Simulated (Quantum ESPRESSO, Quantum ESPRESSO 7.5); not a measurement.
# 1T-SnSSe, 1 layer, stepped through biaxial strain

Wanted: a table for 1T-SnSSe, 1 layer against biaxial strain, and what can be fitted to it.

Program: Quantum ESPRESSO 7.5. Level of theory: plane-wave DFT, PBE, GBRV ultrasoft pseudopotentials. Results are calculated unless marked as measured.

Report form: the programs' logs are mostly left out.

### Step 1. The starting structure

The cell holds 3 atoms: 1 Se, 1 Sn and 1 S. Cell: a = 3.785 Å, b = 3.785 Å, c = 17.048 Å, α = 90.0°, β = 90.0°, γ = 120.0°. It derives from SnSSe. Vacuum lies along c.

Set-up: Cell and atoms are first relaxed; each strained cell is then held and the atoms relax in it. A periodic run with 15 Å of vacuum in the starting cell and a dipole correction gives the vacuum levels, and bands follow along a path. The bands are repeated with spin-orbit coupling and fully relativistic files.

Members -2, -1, 0, 1 and 2 took the same steps and show in the table alone.

This sheet is a model structure: its symmetry is held, and its stability is not tested here.

### Step 2. Variable-cell relaxation of the reference

What the set-up leaves free in this member is relaxed.

ref.relax.in

```
&control
  prefix = 'ref.relax'
  outdir = './out'
  pseudo_dir = './pseudo'
  nstep = 80
  forc_conv_thr = 0.0004
  calculation = 'vc-relax'
  etot_conv_thr = 1e-06
/
&system
  ibrav = 0
  nat = 3
  ntyp = 3
  ecutwfc = 50
  ecutrho = 250
  occupations = 'smearing'
  smearing = 'fd'
  degauss = 0.004
/
&electrons
  conv_thr = 1e-09
  mixing_beta = 0.4
  electron_maxstep = 120
  mixing_mode = 'plain'
/
&ions
/
&cell
  cell_dofree = '2Dxy'
  press_conv_thr = 0.3
/
ATOMIC_SPECIES
  Se  78.9710  se_pbe_v1.uspp.F.UPF
  Sn  118.7100  sn_pbe_v1.4.uspp.F.UPF
  S   32.0600  s_pbe_v1.4.uspp.F.UPF
CELL_PARAMETERS angstrom
  3.78500000000000 0.00000000000000 0.00000000000000
  -1.89250000000000 3.27790615332410 0.00000000000000
  0.00000000000000 0.00000000000000 17.04787102000359
ATOMIC_POSITIONS crystal
  Se  0.666666666700 0.333333333300 0.439937631579
  Sn  0.000000000000 0.000000000000 0.507596744418
  S   0.333333333300 0.666666666700 0.560062368421
K_POINTS automatic
  12 12 1 0 0 0
```

Started as:

```
OMP_NUM_THREADS=1 mpirun -n 4 pw.x -nk 4 -in ref.relax.in > ref.relax.out
```

Elapsed: 8.9 min, on 4 MPI ranks of Arm Neoverse N1, shared host; peak memory 0.72 GiB.

Relaxation path:

```csv
step,energy less that of the first step (eV),largest force (eV/Å),volume (Å³)
1,0.0000,5.2510,211.51
2,-1.3294,3.6086,219.56
3,-2.1019,2.2440,226.16
4,-2.5046,0.7017,232.18
5,-2.5463,0.2698,232.45
6,-2.5750,0.0503,230.82
7,-2.6167,0.2315,226.68
8,-2.6661,0.3881,220.04
9,-2.7105,0.3359,210.27
10,-2.7202,0.1033,208.50
11,-2.7213,0.0151,208.92
12,-2.7213,0.0073,208.94
13,-2.7163,0.0072,208.94
```

| cell as run | before | after | change |
| --- | --- | --- | --- |
| a (Å) | 3.785 | 3.762 | -0.6 % |
| b (Å) | 3.785 | 3.762 | -0.6 % |

The atoms that moved most (Å, along periodic axes as changes of fractional coordinates times the final cell, across vacuum about the mean position):

```csv
atom,dx,dy,dz,length
S3,0.000,0.000,0.538,0.538
Se1,0.000,0.000,-0.504,0.504
Sn2,0.000,0.000,-0.034,0.034
```

The relaxed structure:

```
Se Sn S
1.0
     3.76189    0.00000    0.00000
    -1.88094    3.25789    0.00000
     0.00000    0.00000   17.04787
Se Sn S
1 1 1
Direct
  0.66667 0.33333 0.41038
  0.00000 0.00000 0.50562
  0.33333 0.66667 0.59160
```

 The last row is no step: it is a fresh SCF in the final cell with a new plane-wave basis, +5 meV from the row before.

This step gave:

- free energy: -3088.7722 eV
- Fermi energy: -1.232 eV

### Step 3. Relaxation with pw.x, -4 %

m0.relax.in

```
&control
  prefix = 'm0.relax'
  outdir = './out'
  pseudo_dir = './pseudo'
  nstep = 40
  forc_conv_thr = 0.0003
  calculation = 'relax'
  tstress = .true.
/
&system
  ibrav = 0
  nat = 3
  ntyp = 3
  ecutwfc = 50
  ecutrho = 250
  occupations = 'smearing'
  smearing = 'fd'
  degauss = 0.002
/
&electrons
  conv_thr = 1e-09
  mixing_beta = 0.4
  electron_maxstep = 120
  mixing_mode = 'plain'
/
&ions
/
ATOMIC_SPECIES
  Se  78.9710  se_pbe_v1.uspp.F.UPF
  Sn  118.7100  sn_pbe_v1.4.uspp.F.UPF
  S   32.0600  s_pbe_v1.4.uspp.F.UPF
CELL_PARAMETERS angstrom
  3.61141231776000 0.00000000000000 0.00000000000000
  -1.80570615840000 3.12757481088000 0.00000000000000
  0.00000000000000 0.00000000000000 17.04787102000000
ATOMIC_POSITIONS crystal
  Se  0.666666666700 0.333333333300 0.410376054200
  Sn  0.000000000000 0.000000000000 0.505617380500
  S   0.333333333300 0.666666666700 0.591603309700
K_POINTS automatic
  12 12 1 0 0 0
```

Started as:

```
OMP_NUM_THREADS=1 mpirun -n 4 pw.x -nk 4 -in m0.relax.in > m0.relax.out
```

Elapsed: 2.6 min, on 4 MPI ranks; peak memory 0.66 GiB.

The steps of the relaxation:

```
step  energy less that of the first step (eV)  largest force (eV/Å)
   1                                   0.0000                0.5833
   2                                  -0.0121                0.4346
   3                                  -0.0214                0.2783
   4                                  -0.0279                0.0499
   5                                  -0.0281                0.0011
```

The atoms that moved most (Å):

| atom | dx | dy | dz | length |
| --- | --- | --- | --- | --- |
| Se1 | 0.000 | 0.000 | -0.049 | 0.049 |
| S3 | 0.000 | 0.000 | 0.049 | 0.049 |

The relaxed structure:

```
Se Sn S
1.0
     3.61141    0.00000    0.00000
    -1.80571    3.12757    0.00000
     0.00000    0.00000   17.04787
Se Sn S
1 1 1
Direct
  0.66667 0.33333 0.40749
  0.00000 0.00000 0.50562
  0.33333 0.66667 0.59448
```

The relaxation lowers the energy by 9 meV an atom.

Numbers from this step:

- free energy: -3088.6277 eV
- Fermi energy: -0.563 eV

### Step 4. SCF with pw.x, -4 %

The self-consistent run of this member.

m0.scf.in

```
&control
  prefix = 'm0.scf'
  outdir = './out'
  pseudo_dir = './pseudo'
  calculation = 'scf'
  tprnfor = .true.
  tefield = .true.
  dipfield = .true.
/
&system
  ibrav = 0
  nat = 3
  ntyp = 3
  ecutwfc = 40
  ecutrho = 200
  occupations = 'smearing'
  smearing = 'fd'
  degauss = 0.002
  edir = 3
  emaxpos = 0.97
  eopreg = 0.04
  eamp = 0.0
  nbnd = 17
/
&electrons
  conv_thr = 1e-09
  mixing_beta = 0.4
  electron_maxstep = 120
  mixing_mode = 'plain'
/
ATOMIC_SPECIES
  Se  78.9710  se_pbe_v1.uspp.F.UPF
  Sn  118.7100  sn_pbe_v1.4.uspp.F.UPF
  S   32.0600  s_pbe_v1.4.uspp.F.UPF
CELL_PARAMETERS angstrom
  3.61141231776000 0.00000000000000 0.00000000000000
  -1.80570615840000 3.12757481088000 0.00000000000000
  0.00000000000000 0.00000000000000 17.04787102000000
ATOMIC_POSITIONS crystal
  Se  0.666666666700 0.333333333300 0.407488594400
  Sn  0.000000000000 0.000000000000 0.505624506800
  S   0.333333333300 0.666666666700 0.594483643200
K_POINTS automatic
  12 12 1 0 0 0
```

Started as:

```
OMP_NUM_THREADS=1 mpirun -n 4 pw.x -nk 4 -in m0.scf.in > m0.scf.out
```

Wall time 94 s (4 MPI ranks); peak memory 0.5 GiB.

Read from the output:

- free energy: -3088.5398 eV
- Fermi energy: -0.5616 eV
- dipole along the normal: -0.02174 e·Å
- valence top, on the run's zero: -0.8731 eV
- conduction bottom, on the run's zero: -0.2502 eV
- gap by band count: 0.6229 eV

### Step 5. Potential by pp.x, -4 %

plot_num = 11 writes the bare and Hartree potential, from which vacuum levels or, in a crystal, the mean potential are read.

m0.pot.in

```
&inputpp
  prefix = 'm0.scf'
  outdir = './out'
  filplot = 'm0.pot.dat'
  plot_num = 11
/
```

Started as:

```
OMP_NUM_THREADS=1 mpirun -n 4 pp.x -in m0.pot.in > m0.pot.out
```

Wall time 1.5 s (4 MPI ranks); peak memory 0.09 GiB; 5.5 s of CPU time.

Read from the output:

```
slope of the potential above                                          : 1.14e-4 eV/Å
upper vacuum line continued to the top atoms, over the valence top    : 5.822 eV
slope of the potential below                                          : -5.37e-5 eV/Å
lower vacuum line continued to the bottom atoms, over the valence top : 5.474 eV
vacuum level at the upper face over the valence top of the mesh       : 5.822 eV
vacuum level at the lower face over the valence top of the mesh       : 5.474 eV
```

Electrostatic potential energy of an electron, with the sawtooth; zero at the highest filled level of the SCF mesh. Potential energy, planar mean against z:

```csv
z (Å),"potential energy, planar mean (eV)"
0.0,5.56
0.5,5.47
1.0,5.47
1.5,5.47
2.0,5.47
2.5,5.47
3.0,5.47
3.5,5.47
4.0,5.47
4.5,5.44
5.0,5.34
5.5,4.87
6.0,2.79
6.5,-5.56
7.0,-12.4
7.5,-5.75
8.0,-6.74
8.5,-13.0
9.0,-10.4
9.5,-5.25
10.0,-9.48
10.5,-4.95
11.0,3.12
11.5,5.26
12.0,5.70
12.5,5.80
13.0,5.82
13.5,5.82
14.0,5.82
14.5,5.82
15.0,5.82
15.5,5.82
16.0,5.82
16.5,5.82
```

### Step 6. Band structure, -4 %

Bands along a path place the edges.

m0.bands.in is the input of step 4 with these lines changed:

```diff
@@ -1,7 +1,6 @@
 &control
-  prefix = 'm0.scf'
+  prefix = 'm0.bands'
   outdir = './out'
   pseudo_dir = './pseudo'
-  calculation = 'scf'
-  tprnfor = .true.
+  calculation = 'bands'
   tefield = .true.
@@ -22,6 +21,6 @@
   eamp = 0.0
-  nbnd = 17
+  nbnd = 19
 /
 &electrons
-  conv_thr = 1e-09
+  conv_thr = 1e-07
   mixing_beta = 0.4
@@ -42,3 +41,7 @@
   S   0.333333333300 0.666666666700 0.594483643200
-K_POINTS automatic
-  12 12 1 0 0 0
+K_POINTS crystal_b
+4
+  0.0000000000 0.0000000000 0.0000000000 12
+  0.5000000000 0.0000000000 0.0000000000 12
+  0.3333333333 0.3333333333 0.0000000000 12
+  0.0000000000 0.0000000000 0.0000000000 1
```

Started as:

```
cp -r out/m0.scf.save out/m0.bands.save
cp out/m0.scf.xml out/m0.bands.xml
OMP_NUM_THREADS=1 mpirun -n 4 pw.x -nk 4 -in m0.bands.in > m0.bands.out
```

The job ended after 51 s (4 MPI ranks; peak memory 0.31 GiB; 3.4 min of CPU time).

This step gave:

| Item | Value |
| --- | --- |
| valence top, on the run's zero | -0.8730 eV |
| conduction bottom, on the run's zero | -0.2501 eV |

Band numbers count within the set of bands kept for display. Electronic bands along the path, in eV, zero at the highest filled level of the SCF mesh; v1 is the highest filled band, c1 the lowest empty one:

| point | v4 | v3 | v2 | v1 | c1 | c2 | c3 | c4 |
| --- | --- | --- | --- | --- | --- | --- | --- | --- |
| Γ | -1.06 | -1.06 | 0.00 | 0.00 | 1.81 | 3.46 | 4.90 | 4.90 |
| halfway | -2.48 | -1.99 | -1.59 | -0.36 | 1.88 | 4.05 | 5.35 | 5.69 |
| M | -3.06 | -2.66 | -1.42 | -0.70 | 0.62 | 3.93 | 4.86 | 5.21 |
| halfway | -3.68 | -3.22 | -1.49 | -1.36 | 1.36 | 4.66 | 4.97 | 5.59 |
| K | -4.23 | -4.01 | -1.64 | -1.45 | 1.55 | 4.74 | 4.83 | 6.55 |
| halfway | -3.40 | -2.08 | -1.50 | -0.99 | 2.21 | 4.65 | 4.86 | 5.71 |
| Γ | -1.06 | -1.06 | 0.00 | 0.00 | 1.81 | 3.46 | 4.90 | 4.90 |

Along this path the valence top lies at Γ and the conduction bottom at M.

### Step 7. Self-consistent run, -4 %

Level of this step: plane-wave DFT, PBE, PseudoDojo fully relativistic norm-conserving pseudopotentials (Quantum ESPRESSO 7.5).

m0.soc.in

```
&control
  prefix = 'm0.soc'
  outdir = './out'
  pseudo_dir = './pseudo'
  calculation = 'scf'
  tprnfor = .true.
/
&system
  ibrav = 0
  nat = 3
  ntyp = 3
  ecutwfc = 78
  ecutrho = 312
  occupations = 'smearing'
  smearing = 'fd'
  degauss = 0.002
  noncolin = .true.
  lspinorb = .true.
  nbnd = 42
/
&electrons
  conv_thr = 1e-07
  mixing_beta = 0.4
  electron_maxstep = 120
  mixing_mode = 'plain'
/
ATOMIC_SPECIES
  Se  78.9710  Se.dojo-fr-pbe-0.4-standard.upf
  Sn  118.7100  Sn.dojo-fr-pbe-0.4-standard.upf
  S   32.0600  S.dojo-fr-pbe-0.4-standard.upf
CELL_PARAMETERS angstrom
  3.61141231776000 0.00000000000000 0.00000000000000
  -1.80570615840000 3.12757481088000 0.00000000000000
  0.00000000000000 0.00000000000000 17.04787102000000
ATOMIC_POSITIONS crystal
  Se  0.666666666700 0.333333333300 0.407488594400
  Sn  0.000000000000 0.000000000000 0.505624506800
  S   0.333333333300 0.666666666700 0.594483643200
K_POINTS automatic
  6 6 1 0 0 0
```

Started as:

```
OMP_NUM_THREADS=1 mpirun -n 4 pw.x -nk 2 -in m0.soc.in > m0.soc.out
```

Run time: 80 s. Hardware: 4 MPI ranks; peak memory 0.91 GiB; 5.4 min of CPU time.

Read from the output:

| Property | Result |
| --- | --- |
| free energy | -5742.9772 eV |
| Fermi energy | -0.0876 eV |
| valence top, on the run's zero | -0.3092 eV |
| conduction bottom, on the run's zero | 0.1639 eV |
| gap by band count | 0.4731 eV |

### Step 8. Band structure, -4 %

m0.soc.bands.in

```
&control
  prefix = 'm0.soc.bands'
  outdir = './out'
  pseudo_dir = './pseudo'
  calculation = 'bands'
/
&system
  ibrav = 0
  nat = 3
  ntyp = 3
  ecutwfc = 78
  ecutrho = 312
  occupations = 'smearing'
  smearing = 'fd'
  degauss = 0.002
  noncolin = .true.
  lspinorb = .true.
  nbnd = 42
/
&electrons
  conv_thr = 1e-07
  mixing_beta = 0.4
  electron_maxstep = 120
  mixing_mode = 'plain'
/
ATOMIC_SPECIES
  Se  78.9710  Se.dojo-fr-pbe-0.4-standard.upf
  Sn  118.7100  Sn.dojo-fr-pbe-0.4-standard.upf
  S   32.0600  S.dojo-fr-pbe-0.4-standard.upf
CELL_PARAMETERS angstrom
  3.61141231776000 0.00000000000000 0.00000000000000
  -1.80570615840000 3.12757481088000 0.00000000000000
  0.00000000000000 0.00000000000000 17.04787102000000
ATOMIC_POSITIONS crystal
  Se  0.666666666700 0.333333333300 0.407488594400
  Sn  0.000000000000 0.000000000000 0.505624506800
  S   0.333333333300 0.666666666700 0.594483643200
K_POINTS crystal_b
4
  0.0000000000 0.0000000000 0.0000000000 10
  0.5000000000 0.0000000000 0.0000000000 10
  0.3333333333 0.3333333333 0.0000000000 10
  0.0000000000 0.0000000000 0.0000000000 1
```

Started as:

```
cp -r out/m0.soc.save out/m0.soc.bands.save
cp out/m0.soc.xml out/m0.soc.bands.xml
OMP_NUM_THREADS=1 mpirun -n 4 pw.x -nk 4 -in m0.soc.bands.in > m0.soc.bands.out
```

The job ended after 3.5 min (4 MPI ranks; peak memory 0.94 GiB; 14 min of CPU time).

Read from the output:

```
valence top, on the run's zero       : -0.3073 eV
conduction bottom, on the run's zero : 0.1630 eV
gap by band count                    : 0.4703 eV
```

Band numbers count within the set of bands kept for display. Electronic bands along the path, in eV, zero at the highest filled level of the SCF mesh; v1 is the highest filled band, c1 the lowest empty one:

| point | v4 | v3 | v2 | v1 | c1 | c2 | c3 | c4 |
| --- | --- | --- | --- | --- | --- | --- | --- | --- |
| Γ | -0.30 | -0.30 | 0.00 | 0.00 | 1.65 | 1.65 | 3.26 | 3.26 |
| halfway | -1.75 | -1.72 | -0.51 | -0.51 | 1.70 | 1.74 | 3.85 | 3.90 |
| M | -1.58 | -1.58 | -0.85 | -0.85 | 0.47 | 0.47 | 3.76 | 3.76 |
| halfway | -1.72 | -1.61 | -1.51 | -1.48 | 1.17 | 1.25 | 4.45 | 4.49 |
| K | -1.85 | -1.75 | -1.60 | -1.58 | 1.36 | 1.43 | 4.49 | 4.57 |
| halfway | -1.72 | -1.61 | -1.15 | -1.11 | 2.02 | 2.09 | 4.39 | 4.52 |
| Γ | -0.30 | -0.30 | 0.00 | 0.00 | 1.65 | 1.65 | 3.26 | 3.26 |

Along this path the valence top lies at Γ and the conduction bottom at M.

### Step 9. Relaxation with pw.x, -3 %

Level of this step: plane-wave DFT, PBE, GBRV ultrasoft pseudopotentials (Quantum ESPRESSO 7.5).

m1.relax.in

```
&control
  prefix = 'm1.relax'
  outdir = './out'
  pseudo_dir = './pseudo'
  nstep = 40
  forc_conv_thr = 0.0003
  calculation = 'relax'
  tstress = .true.
/
&system
  ibrav = 0
  nat = 3
  ntyp = 3
  ecutwfc = 50
  ecutrho = 250
  occupations = 'smearing'
  smearing = 'fd'
  degauss = 0.002
/
&electrons
  conv_thr = 1e-09
  mixing_beta = 0.4
  electron_maxstep = 120
  mixing_mode = 'plain'
/
&ions
/
ATOMIC_SPECIES
  Se  78.9710  se_pbe_v1.uspp.F.UPF
  Sn  118.7100  sn_pbe_v1.4.uspp.F.UPF
  S   32.0600  s_pbe_v1.4.uspp.F.UPF
CELL_PARAMETERS angstrom
  3.64903119607000 0.00000000000000 0.00000000000000
  -1.82451559755000 3.16015371516000 0.00000000000000
  0.00000000000000 0.00000000000000 17.04787102000000
ATOMIC_POSITIONS crystal
  Se  0.666666666700 0.333333333300 0.410376054200
  Sn  0.000000000000 0.000000000000 0.505617380500
  S   0.333333333300 0.666666666700 0.591603309700
K_POINTS automatic
  12 12 1 0 0 0
```

Started as:

```
OMP_NUM_THREADS=1 mpirun -n 4 pw.x -nk 4 -in m1.relax.in > m1.relax.out
```

The job ended after 2.6 min (4 MPI ranks; peak memory 0.67 GiB; 11 min of CPU time).

Step by step:

```
step  energy less that of the first step (eV)  largest force (eV/Å)
   1                                   0.0000                0.4190
   2                                  -0.0063                0.3180
   3                                  -0.0113                0.2106
   4                                  -0.0150                0.0526
   5                                  -0.0152                0.0010
```

The atoms that moved most (Å):

```
atom     dx     dy      dz  length
 Se1  0.000  0.000  -0.037   0.037
  S3  0.000  0.000   0.037   0.037
```

The relaxed structure:

```xyz
3
Lattice="3.6490 0.0000 0.0000 -1.8245 3.1602 0.0000 0.0000 0.0000 17.0479" Properties=species:S:1:pos:R:3
Se    1.8245    1.0534    6.9591
Sn    0.0000    0.0000    8.6198
S     0.0000    2.1068   10.1224
```

The relaxation lowers the energy by 5 meV an atom.

Numbers from this step:

- free energy: -3088.6867 eV
- Fermi energy: -0.7454 eV

### Step 10. Ground state, -3 %

m1.scf.in

```
&control
  prefix = 'm1.scf'
  outdir = './out'
  pseudo_dir = './pseudo'
  calculation = 'scf'
  tprnfor = .true.
  tefield = .true.
  dipfield = .true.
/
&system
  ibrav = 0
  nat = 3
  ntyp = 3
  ecutwfc = 40
  ecutrho = 200
  occupations = 'smearing'
  smearing = 'fd'
  degauss = 0.002
  edir = 3
  emaxpos = 0.97
  eopreg = 0.04
  eamp = 0.0
  nbnd = 17
/
&electrons
  conv_thr = 1e-09
  mixing_beta = 0.4
  electron_maxstep = 120
  mixing_mode = 'plain'
/
ATOMIC_SPECIES
  Se  78.9710  se_pbe_v1.uspp.F.UPF
  Sn  118.7100  sn_pbe_v1.4.uspp.F.UPF
  S   32.0600  s_pbe_v1.4.uspp.F.UPF
CELL_PARAMETERS angstrom
  3.64903119607000 0.00000000000000 0.00000000000000
  -1.82451559755000 3.16015371516000 0.00000000000000
  0.00000000000000 0.00000000000000 17.04787102000000
ATOMIC_POSITIONS crystal
  Se  0.666666666700 0.333333333300 0.408210664100
  Sn  0.000000000000 0.000000000000 0.505621567800
  S   0.333333333300 0.666666666700 0.593764512500
K_POINTS automatic
  12 12 1 0 0 0
```

Started as:

```
OMP_NUM_THREADS=1 mpirun -n 4 pw.x -nk 4 -in m1.scf.in > m1.scf.out
```

Elapsed: 1.7 min, on 4 MPI ranks; peak memory 0.44 GiB; 6.9 min of CPU time.

Numbers from this step:

* free energy: -3088.5989 eV
* Fermi energy: -0.744 eV
* dipole along the normal: -0.02194 e·Å
* valence top, on the run's zero: -1.099 eV
* conduction bottom, on the run's zero: -0.3930 eV
* gap by band count: 0.7056 eV

### Step 11. SCF with pw.x, -3 %

Level of this step: plane-wave DFT, PBE, PseudoDojo fully relativistic norm-conserving pseudopotentials (Quantum ESPRESSO 7.5).

m1.soc.in

```
&control
  prefix = 'm1.soc'
  outdir = './out'
  pseudo_dir = './pseudo'
  calculation = 'scf'
  tprnfor = .true.
/
&system
  ibrav = 0
  nat = 3
  ntyp = 3
  ecutwfc = 78
  ecutrho = 312
  occupations = 'smearing'
  smearing = 'fd'
  degauss = 0.002
  noncolin = .true.
  lspinorb = .true.
  nbnd = 42
/
&electrons
  conv_thr = 1e-07
  mixing_beta = 0.4
  electron_maxstep = 120
  mixing_mode = 'plain'
/
ATOMIC_SPECIES
  Se  78.9710  Se.dojo-fr-pbe-0.4-standard.upf
  Sn  118.7100  Sn.dojo-fr-pbe-0.4-standard.upf
  S   32.0600  S.dojo-fr-pbe-0.4-standard.upf
CELL_PARAMETERS angstrom
  3.64903119607000 0.00000000000000 0.00000000000000
  -1.82451559755000 3.16015371516000 0.00000000000000
  0.00000000000000 0.00000000000000 17.04787102000000
ATOMIC_POSITIONS crystal
  Se  0.666666666700 0.333333333300 0.408210664100
  Sn  0.000000000000 0.000000000000 0.505621567800
  S   0.333333333300 0.666666666700 0.593764512500
K_POINTS automatic
  6 6 1 0 0 0
```

Started as:

```
OMP_NUM_THREADS=1 mpirun -n 4 pw.x -nk 2 -in m1.soc.in > m1.soc.out
```

The job ended after 83 s (4 MPI ranks; peak memory 0.93 GiB).

Read from the output:

```
free energy                          : -5743.0395 eV
Fermi energy                         : -0.2815 eV
valence top, on the run's zero       : -0.5458 eV
conduction bottom, on the run's zero : 0.01279 eV
gap by band count                    : 0.5586 eV
```

(Part 1 of 2 ends here.)

[Logs are printed without paths, hosts, clocks, repeated set-up lines and the standing remarks that a program may print on its own settings, such as how far it seeks lower states.]

[Hosts, paths, dates, database ids (printed as entryN), source tags and the programs' standing remarks are cut or masked in the printed files.]

[Maps of the electrostatic potential energy from the unnamed code leave out the sawtooth potential of an applied field or a dipole correction, so their vacuum need not be flat; planar profiles and work functions include it.]
